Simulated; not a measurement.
**A AlN/MgO heterostructure: alignment and tunnelling**

Aim: the band alignment of AlN/MgO and what a thin layer of the second crystal passes. The lead is AlN rock salt(001) and the layer set into it MgO rock salt(001), on a common net of side 2.942 Å (+2.2 % and -2.1 % against typed lattice constants near PBE's). Layer spacings come from each crystal relaxed along the normal on that net, and the joins take the mean spacing. The first steps treat the bulk crystals alone. r2SCAN has lattice constants of its own, so the true strain differs.

Main program and level: unnamed code; r2SCAN DFT, plane waves, PAW files, in the first sound run; inputs show where later runs differ.

Report form: the programs' logs are mostly left out.

**1. Set-up**

The structure is tetragonal, space group I4/mmm (No. 139). Conventional cell: a = 2.942 Å, b = 2.942 Å, c = 4.007 Å, α = 90.00°, β = 90.00°, γ = 90.00°. N has 6 Al at 2.00 to 2.08 Å nearest. Al has 6 N at 2.00 to 2.08 Å nearest. Farther neighbours and most contacts between anions are not listed.

**2. Relaxing along the normal, strain 0.0223, crystal AlN rock salt(001)**

The crystal is held to the common net and relaxed along the normal.

The input, input.yaml:

```yaml
crystal:
  lattice:
    - [2.942, 0.0, 0.0]
    - [0.0, 2.942, 0.0]
    - [0.0, 0.0, 4.0065685896]
  atoms:
    - { symbol: "N", position: [0.0, 0.0, 0.0] }
    - { symbol: Al, position: [0.5, 0.5, 0.0] }
    - { symbol: "N", position: [0.5, 0.5, 0.5] }
    - { symbol: Al, position: [0.0, 0.0, 0.5] }
kpoints:
  mp_grid: { grid: [8, 8, 6] }
scf:
  occupations: { method: fixed }
  max_iter: 120
hamiltonian:
  xc: r2scan
output: {}
relax:
  f_tol: 0.01
  max_steps: 40
  cell: { fix: [a, b, angles] }
```

Command:

```console
$ dft run input.yaml --threads 4 --pin off --max-ram 8192MiB --backend cpu --events-out ev --progress --plain --runs-dir out
```

Run time: 4 s. Hardware: 4 threads of Arm Neoverse V2, shared host; peak memory 0.39 GiB.

The steps of the relaxation:

| step | energy less that of the first step (eV) | largest force component (eV/Å) | pressure (GPa) | volume (Å³) |
| --- | --- | --- | --- | --- |
| 1 | 0.0000 | 0.0000 | -12.36 | 34.68 |
| 2 | -0.0056 | 0.0000 | -11.22 | 34.53 |
| 3 | -0.0108 | 0.0000 | -8.26 | 34.17 |
| 4 | -0.0109 | 0.0000 | -8.52 | 34.20 |
| 5* | -0.0108 | 0.0000 | -8.52 | 34.20 |

Relaxation steps marked * repeat the geometry before them on a plane-wave basis chosen anew for their cell, so energy and pressure can jump there.

Forces are held to the 32 operations that the run works with; a distortion that breaks them can't arise in this run.

| conventional cell, symmetrised | before | after | change |
| --- | --- | --- | --- |
| a (Å) | 2.942 | 2.942 | +0.0 % |
| b (Å) | 2.942 | 2.942 | +0.0 % |
| c (Å) | 4.007 | 3.951 | -1.4 % |
| volume (Å³/atom) | 8.67 | 8.55 | -1.4 % |

The relaxed structure:

```xyz
4
Lattice="2.9420 0.0000 0.0000 0.0000 2.9420 0.0000 0.0000 0.0000 3.9508" Properties=species:S:1:pos:R:3 pbc="T T T"
N     0.0000    0.0000    0.0000
Al    1.4710    1.4710    0.0000
N     1.4710    1.4710    1.9754
Al    0.0000    0.0000    1.9754
```

Numbers from this step:

- free energy: -1856.2116 eV
- Fermi energy: 10.69 eV
- pressure: -8.517 GPa

**3. Band edges, strain 0.0223, crystal AlN rock salt(001)**

The band edges of this cell are searched, off the mesh as well.

Edit input.yaml of step 2 so:

```diff
@@ -4,3 +4,3 @@
     - [0.0, 2.942, 0.0]
-    - [0.0, 0.0, 4.0065685896]
+    - [0.0, 0.0, 3.9508304641]
   atoms:
@@ -12,2 +12,3 @@
   mp_grid: { grid: [8, 8, 6] }
+  band_path: { path: [VBM, CBM], npoints: 24 }
 scf:
@@ -17,6 +18,7 @@
   xc: r2scan
-output: {}
-relax:
-  f_tol: 0.01
-  max_steps: 40
-  cell: { fix: [a, b, angles] }
+output:
+  eigenvalues: true
+checkpoint:
+  write: AlN.run
+  compress: false
+  write_wavefunctions: false
```

It took 2 s on 4 threads; peak memory 0.35 GiB.

Numbers from this step:

```
gap on the k-mesh   : 4.763 eV
gap on path         : 4.763 eV, by band count; negative where bands overlap
edge places on path : 0, 0 1/A along the path
```

Levels at VBM (eV): -7.29, -3.19, -3.19, -0.41, 0.00, 0.00, 4.76, 5.62, 5.80.

The searched edges give 4.76 eV, as on the mesh.

**4. Relaxing along the normal, strain -0.021, crystal MgO rock salt(001)**

System of this step: MgO. It takes space group I4/mmm (No. 139, tetragonal). The conventional cell has a = 2.942 Å, b = 2.942 Å, c = 4.313 Å, α = 90.00°, β = 90.00°, γ = 90.00°. O has 6 Mg at 2.08 to 2.16 Å nearest. Nearest to Mg lie 6 O at 2.08 to 2.16 Å. Farther neighbours and most contacts between anions are not listed.

The input, input.yaml:

```yaml
crystal:
  lattice:
    - [2.942, 0.0, 0.0]
    - [0.0, 2.942, 0.0]
    - [0.0, 0.0, 4.3125685896]
  atoms:
    - { symbol: O, position: [0.0, 0.0, 0.0] }
    - { symbol: Mg, position: [0.5, 0.5, 0.0] }
    - { symbol: O, position: [0.5, 0.5, 0.5] }
    - { symbol: Mg, position: [0.0, 0.0, 0.5] }
kpoints:
  mp_grid: { grid: [8, 8, 6] }
scf:
  occupations: { method: fixed }
  max_iter: 120
hamiltonian:
  xc: r2scan
output: {}
relax:
  f_tol: 0.01
  max_steps: 40
  cell: { fix: [a, b, angles] }
```

Elapsed: 4.6 s, on 4 threads; peak memory 0.42 GiB.

Step by step:

| step | energy less that of the first step (eV) | largest force component (eV/Å) | pressure (GPa) | volume (Å³) |
| --- | --- | --- | --- | --- |
| 1 | 0.0000 | 0.0000 | -0.31 | 37.33 |
| 2 | -0.0056 | 0.0000 | 0.48 | 37.13 |
| 3 | -0.0118 | 0.0000 | 2.87 | 36.56 |
| 4 | -0.0118 | 0.0000 | 2.56 | 36.63 |
| 5* | -0.0115 | 0.0000 | 2.57 | 36.63 |

Relaxation steps marked * repeat the geometry before them on a plane-wave basis chosen anew for their cell, so energy and pressure can jump there.

Forces are held to the 32 operations that the run works with; a distortion that breaks them can't arise in this run.

| conventional cell, symmetrised | before | after | change |
| --- | --- | --- | --- |
| a (Å) | 2.942 | 2.942 | +0.0 % |
| b (Å) | 2.942 | 2.942 | +0.0 % |
| c (Å) | 4.313 | 4.232 | -1.9 % |
| volume (Å³/atom) | 9.33 | 9.16 | -1.9 % |

The relaxed structure:

```xyz
4
Lattice="2.9420 0.0000 0.0000 0.0000 2.9420 0.0000 0.0000 0.0000 4.2323" Properties=species:S:1:pos:R:3 pbc="T T T"
O     0.0000    0.0000    0.0000
Mg    1.4710    1.4710    0.0000
O     1.4710    1.4710    2.1162
Mg    0.0000    0.0000    2.1162
```

Numbers from this step:

| Item | Value |
| --- | --- |
| free energy | -4996.6609 eV |
| Fermi energy | 7.985 eV |
| pressure | 2.566 GPa |

**5. Band edges, strain -0.021, crystal MgO rock salt(001)**

The band edges of the next crystal.

Edit input.yaml of step 4 so:

```diff
@@ -4,3 +4,3 @@
     - [0.0, 2.942, 0.0]
-    - [0.0, 0.0, 4.3125685896]
+    - [0.0, 0.0, 4.2323383166]
   atoms:
@@ -12,2 +12,3 @@
   mp_grid: { grid: [8, 8, 6] }
+  band_path: { path: [VBM, CBM], npoints: 24 }
 scf:
@@ -17,6 +18,7 @@
   xc: r2scan
-output: {}
-relax:
-  f_tol: 0.01
-  max_steps: 40
-  cell: { fix: [a, b, angles] }
+output:
+  eigenvalues: true
+checkpoint:
+  write: MgO.run
+  compress: false
+  write_wavefunctions: false
```

Wall time 2.7 s (4 threads); peak memory 0.38 GiB.

Numbers from this step:

| Quantity | Value |
| --- | --- |
| gap on the k-mesh | 5.806 eV |
| gap on path | 5.806 eV, by band count; negative where bands overlap |

Levels at VBM (eV): -4.22, -1.37, -1.37, -0.03, -0.03, 0.00, 5.81.

The searched edges give 5.81 eV, as on the mesh.

**6. Transmission through the layer, stack AlN 9 / MgO 1, barrier thickness 2.05 Å**

This step: r2SCAN DFT, plane waves, PAW files; ballistic transmission by layer matching, the first crystal as both leads.

System of this step: AlN (9) / MgO (1). The cell holds 20 atoms: 9 N, 9 Al, 1 O and 1 Mg. Cell: a = 2.942 Å, b = 2.942 Å, c = 19.895 Å, α = 90.0°, β = 90.0°, γ = 90.0°. Regions: 0: AlN, 18 atoms (9 N and 9 Al); 1: MgO, 2 atoms (1 O and 1 Mg). The structure's axis is c.

The layer is set into the first crystal, whose middle serves as both leads. T(E) is solved over a window about the lead's gap, at the wavevectors (0, 0).

The input, input.yaml:

```yaml
crystal:
  lattice:
    - [2.942, 0.0, 0.0]
    - [0.0, 2.942, 0.0]
    - [0.0, 0.0, 19.8949062468]
  atoms:
    - { symbol: "N", position: [0.0, 0.0, 0.0] }
    - { symbol: Al, position: [0.5, 0.5, 0.0] }
    - { symbol: "N", position: [0.5, 0.5, 0.0992925127] }
    - { symbol: Al, position: [0.0, 0.0, 0.0992925127] }
    - { symbol: "N", position: [0.0, 0.0, 0.1985850255] }
    - { symbol: Al, position: [0.5, 0.5, 0.1985850255] }
    - { symbol: "N", position: [0.5, 0.5, 0.2978775382] }
    - { symbol: Al, position: [0.0, 0.0, 0.2978775382] }
    - { symbol: "N", position: [0.0, 0.0, 0.397170051] }
    - { symbol: Al, position: [0.5, 0.5, 0.397170051] }
    - { symbol: "N", position: [0.5, 0.5, 0.4964625637] }
    - { symbol: Al, position: [0.0, 0.0, 0.4964625637] }
    - { symbol: "N", position: [0.0, 0.0, 0.5957550765] }
    - { symbol: Al, position: [0.5, 0.5, 0.5957550765] }
    - { symbol: "N", position: [0.5, 0.5, 0.6950475892] }
    - { symbol: Al, position: [0.0, 0.0, 0.6950475892] }
    - { symbol: "N", position: [0.0, 0.0, 0.794340102] }
    - { symbol: Al, position: [0.5, 0.5, 0.794340102] }
    - { symbol: O, position: [0.5, 0.5, 0.897170051] }
    - { symbol: Mg, position: [0.0, 0.0, 0.897170051] }
kpoints:
  mp_grid: { grid: [8, 8, 1] }
scf:
  occupations: { method: fixed }
  max_iter: 120
hamiltonian:
  xc: r2scan
output:
  eigenvalues: true
  transmission:
    leads: [[8, 10]]
    kpoints: [[0.0, 0.0]]
    e_range: [-1.5, 6.8]
    de: 0.1
  write_potential: true
  write_density: true
  volumetric_format: npy
```

Wall time 7.4 s (4 threads); peak memory 1 GiB.

A gap read on the k-mesh alone can miss the band edges.

Numbers from this step:

```yaml
free_energy: -10850.8807 eV
fermi_energy: 10.60 eV
gap_on_the_k_mesh: 4.719 eV
potential_step_in_the_lower_lead: 0.1 meV
slowest_decay_in_the_lead_at_its_filling_level: 0.3739 Å⁻¹
```

One spin. Table of transmission, mean over the listed wavevectors by energy, zero at the highest filled level on the SCF mesh:

energy (eV), transmission, mean over the listed wavevectors and a bar:
```
    -1.50       1.07 #####################
    -1.20       1.00 ###################
    -0.90       0.87 #################
    -0.60       0.62 ############
    -0.40       0.32 ######
    -0.10       0.08 #
     0.00       0.04 #
     0.20       0.00 
     0.50       0.00 
     0.80       0.00 
     1.10       0.00 
     1.40       0.00 
     1.60       0.00 
     1.90       0.00 
     2.20       0.00 
     2.50       0.00 
     2.80       0.00 
     3.10       0.00 
     3.40       0.00 
     3.70       0.00 
     3.90       0.00 
     4.20       0.00 
     4.50       0.00 
     4.80       0.00 
     5.10       0.87 #################
     5.40       0.08 #
     5.70       0.01 
     5.90       0.41 ########
     6.20       1.33 ##########################
     6.50       1.51 #############################
     6.80       1.54 ##############################
```

Lower lead, k parallel (0, 0); values up to 1.5 1/Å, a degenerate pair printed once or twice; energies at which all values exceed this have no row. Table of Im kz of the slowest decaying states by energy, zero at the highest filled level on the SCF mesh:

| energy (eV) | decay 1 (Å⁻¹) | decay 2 (Å⁻¹) | decay 3 (Å⁻¹) | decay 4 (Å⁻¹) |
| --- | --- | --- | --- | --- |
| -1.500 | 0.849 | 1.37 | - | - |
| -1.000 | 0.818 | 1.32 | - | - |
| -0.500 | 0.786 | 1.27 | - | - |
| 0.000 | 0.170 | 0.752 | 1.22 | - |
| 0.500 | 0.258 | 0.287 | 0.716 | 1.16 |
| 1.000 | 0.310 | 0.408 | 0.678 | 1.11 |
| 1.500 | 0.344 | 0.486 | 0.636 | 1.05 |
| 2.000 | 0.365 | 0.542 | 0.591 | 0.984 |
| 2.500 | 0.375 | 0.541 | 0.583 | 0.916 |
| 3.000 | 0.376 | 0.483 | 0.614 | 0.842 |
| 3.500 | 0.367 | 0.417 | 0.637 | 0.760 |
| 4.000 | 0.334 | 0.347 | 0.654 | 0.669 |
| 4.500 | 0.217 | 0.316 | 0.563 | 0.666 |
| 5.000 | 0.266 | 0.431 | 0.672 | - |
| 5.500 | 0.185 | 0.234 | 0.675 | - |
| 6.000 | 0.674 | - | - | - |
| 6.500 | 0.670 | - | - | - |

At the listed wavevectors the lead's channels close after +0.00 eV and open again at +4.90 eV (grid energies). At +5.10 eV, 0.2 eV over the upper of these grid energies, the mean transmission is 0.87, and at -0.20 eV it is 0.11. In the worse lead the potential repeats within 0.1 meV, which the program lets pass.

**7. Transmission through the layer, stack AlN 9 / MgO 2, barrier thickness 4.16 Å**

System of this step: AlN (9) / MgO (2). The cell holds 22 atoms: 9 N, 9 Al, 2 O and 2 Mg. Its edges and angles: a = 2.942 Å, b = 2.942 Å, c = 22.109 Å, α = 86.2°, β = 86.2°, γ = 90.0°. Regions: 0: AlN, 18 atoms (9 N and 9 Al); 1: MgO, 4 atoms (2 O and 2 Mg). The structure's axis is c.

A thicker layer on the same net, with the same lead.

The input, input.yaml:

```yaml
crystal:
  lattice:
    - [2.942, 0.0, 0.0]
    - [0.0, 2.942, 0.0]
    - [1.471, 1.471, 22.011075405]
  atoms:
    - { symbol: "N", position: [0.0, 0.0, 0.0] }
    - { symbol: Al, position: [0.5, 0.5, 0.0] }
    - { symbol: "N", position: [0.4551267897, 0.4551267897, 0.0897464206] }
    - { symbol: Al, position: [-0.0448732103, -0.0448732103, 0.0897464206] }
    - { symbol: "N", position: [-0.0897464206, -0.0897464206, 0.1794928413] }
    - { symbol: Al, position: [0.4102535794, 0.4102535794, 0.1794928413] }
    - { symbol: "N", position: [0.365380369, 0.365380369, 0.2692392619] }
    - { symbol: Al, position: [-0.134619631, -0.134619631, 0.2692392619] }
    - { symbol: "N", position: [-0.1794928413, -0.1794928413, 0.3589856826] }
    - { symbol: Al, position: [0.3205071587, 0.3205071587, 0.3589856826] }
    - { symbol: "N", position: [0.2756339484, 0.2756339484, 0.4487321032] }
    - { symbol: Al, position: [-0.2243660516, -0.2243660516, 0.4487321032] }
    - { symbol: "N", position: [-0.2692392619, -0.2692392619, 0.5384785238] }
    - { symbol: Al, position: [0.2307607381, 0.2307607381, 0.5384785238] }
    - { symbol: "N", position: [0.1858875278, 0.1858875278, 0.6282249445] }
    - { symbol: Al, position: [-0.3141124722, -0.3141124722, 0.6282249445] }
    - { symbol: "N", position: [-0.3589856826, -0.3589856826, 0.7179713651] }
    - { symbol: Al, position: [0.1410143174, 0.1410143174, 0.7179713651] }
    - { symbol: O, position: [0.0945424355, 0.0945424355, 0.810915129] }
    - { symbol: Mg, position: [-0.4054575645, -0.4054575645, 0.810915129] }
    - { symbol: O, position: [-0.4535281181, -0.4535281181, 0.9070562361] }
    - { symbol: Mg, position: [0.0464718819, 0.0464718819, 0.9070562361] }
kpoints:
  mp_grid: { grid: [8, 8, 1] }
scf:
  occupations: { method: fixed }
  max_iter: 120
hamiltonian:
  xc: r2scan
output:
  eigenvalues: true
  transmission:
    leads: [[8, 10]]
    kpoints: [[0.0, 0.0]]
    e_range: [-1.5, 6.8]
    de: 0.1
  write_potential: true
  write_density: true
  volumetric_format: npy
  elf: true
```

Run time: 12 s. Hardware: 4 threads; peak memory 1.2 GiB; 48 s of CPU time.

Numbers from this step:

```
free energy       : -13349.2473 eV
gap on the k-mesh : 4.606 eV
```

One spin. Transmission, mean over the listed wavevectors against energy, zero at the highest filled level on the SCF mesh:

energy (eV), transmission, mean over the listed wavevectors and a bar:
```
    -1.50       0.32 #########
    -1.30       0.27 ########
    -1.10       0.23 ######
    -0.80       0.15 ####
    -0.60       0.09 ##
    -0.40       0.03 #
    -0.20       0.00 
     0.00       0.00 
     0.10       0.00 
     0.30       0.00 
     0.50       0.00 
     0.70       0.00 
     1.00       0.00 
     1.20       0.00 
     1.40       0.00 
     1.60       0.00 
     1.90       0.00 
     2.10       0.00 
     2.30       0.00 
     2.50       0.00 
     2.80       0.00 
     3.00       0.00 
     3.20       0.00 
     3.40       0.00 
     3.70       0.00 
     3.90       0.00 
     4.10       0.00 
     4.30       0.00 
     4.60       0.00 
     4.80       0.00 
     5.00       0.01 
     5.20       0.02 
     5.50       0.07 ##
     5.70       0.23 ######
     5.90       0.84 #######################
     6.10       0.96 ##########################
     6.40       1.02 ############################
     6.60       1.06 #############################
     6.80       1.10 ##############################
```

ELF in the ca plane at fractional y = 0.046, with atoms of N and O and Mg within 0.2 Å of it. It is the smooth field of the valence electrons, not physical close to the nuclei.

Ten even steps from '0' (0.01) to '9' (0.83), each cell a mean:
```
69960002898798400025899852254225885237985212
99731102699997311125899862111136886212432124
75312332269984236523799842353225886211221124
21012442124542258742478523798424774225763124
42112442112211368752123225899732442269996323
87412432135631268752111126999851001489899610
89841111479974247742366325899741101589789720
38960002799997324323699733698523552379998610
```
Columns run along c (16.0 Å, from fractional 0.00 to 0.72 of the cell), rows up along a (2.9 Å). Atoms in or near the plane, at fractional coordinates: N at (0.00, 0.00).

Electrostatic potential energy in the ca plane at fractional y = 0.046, with atoms of N and O and Mg within 0.2 Å of it. With pseudopotentials it is smooth inside the atoms' cores, unlike the true potential.

Values in eV, 5 rows by 16 columns, each cell a mean:
```
 -3   7   7   3   4  10  10  10  10   3   3   6   6  -5 -10  -1
  1   9   9   4   4  11  11   8   9  11  11  11  11  10   9  12
 11   6   5   9   9   4   5   9  10   6   8  11  11  10  10  12
 11   4   2   8   6  -2  -2  -5  -3  -3  -1  -2   2  -2  -3   9
  2   9   8   9   9   2   0   0  -1  -2  -2 -14 -11 -16 -20  -9
```
Columns run along c (16.0 Å, from fractional 0.28 to 1.00 of the cell; values clipped at the 3rd and 97th percentile), rows up along a (2.9 Å). Atoms in or near the plane, at fractional coordinates: O at (0.81, 0.09), Mg at (0.91, 0.05).

Valence density in the ca plane at fractional y = 0.046, with atoms of N and O and Mg within 0.2 Å of it. It is the smooth field of the valence electrons, not physical close to the nuclei.

Ten steps, logarithmic in the rise over the least value, from '0' (0 e/Å³) to '9' (25 e/Å³), each cell a mean:
```
00123331101110111111122110000013443104762135
00123332100000122110011000110001221000210123
11112321111100122110000000111000000000000011
11111111112211111111111100111000000000000000
21100100123321111111233210010001221000000001
21100000123321100012344310000013542102320112
11111111123321100012355320000125664116872134
11112221112211111111344310000124664227984245
```
Columns run along c (16.0 Å, from fractional 0.28 to 1.00 of the cell), rows up along a (2.9 Å). Atoms in or near the plane, at fractional coordinates: O at (0.81, 0.09), Mg at (0.91, 0.05).

At the listed wavevectors the lead's channels close after +0.00 eV and open again at +4.90 eV (grid energies). At +5.10 eV, 0.2 eV over the upper of these grid energies, the mean transmission is 0.0098, and at -0.20 eV it is 0.0028. In the worse lead the potential repeats within 0.1 meV, which the program lets pass.

[end of part 1 of 3]

[Logs are printed without paths, hosts, clocks, repeated set-up lines and the standing remarks that a program may print on its own settings, such as how far it seeks lower states.]

[Hosts, paths, dates, database ids (printed as entryN), source tags and the programs' standing remarks are cut or masked in the printed files.]
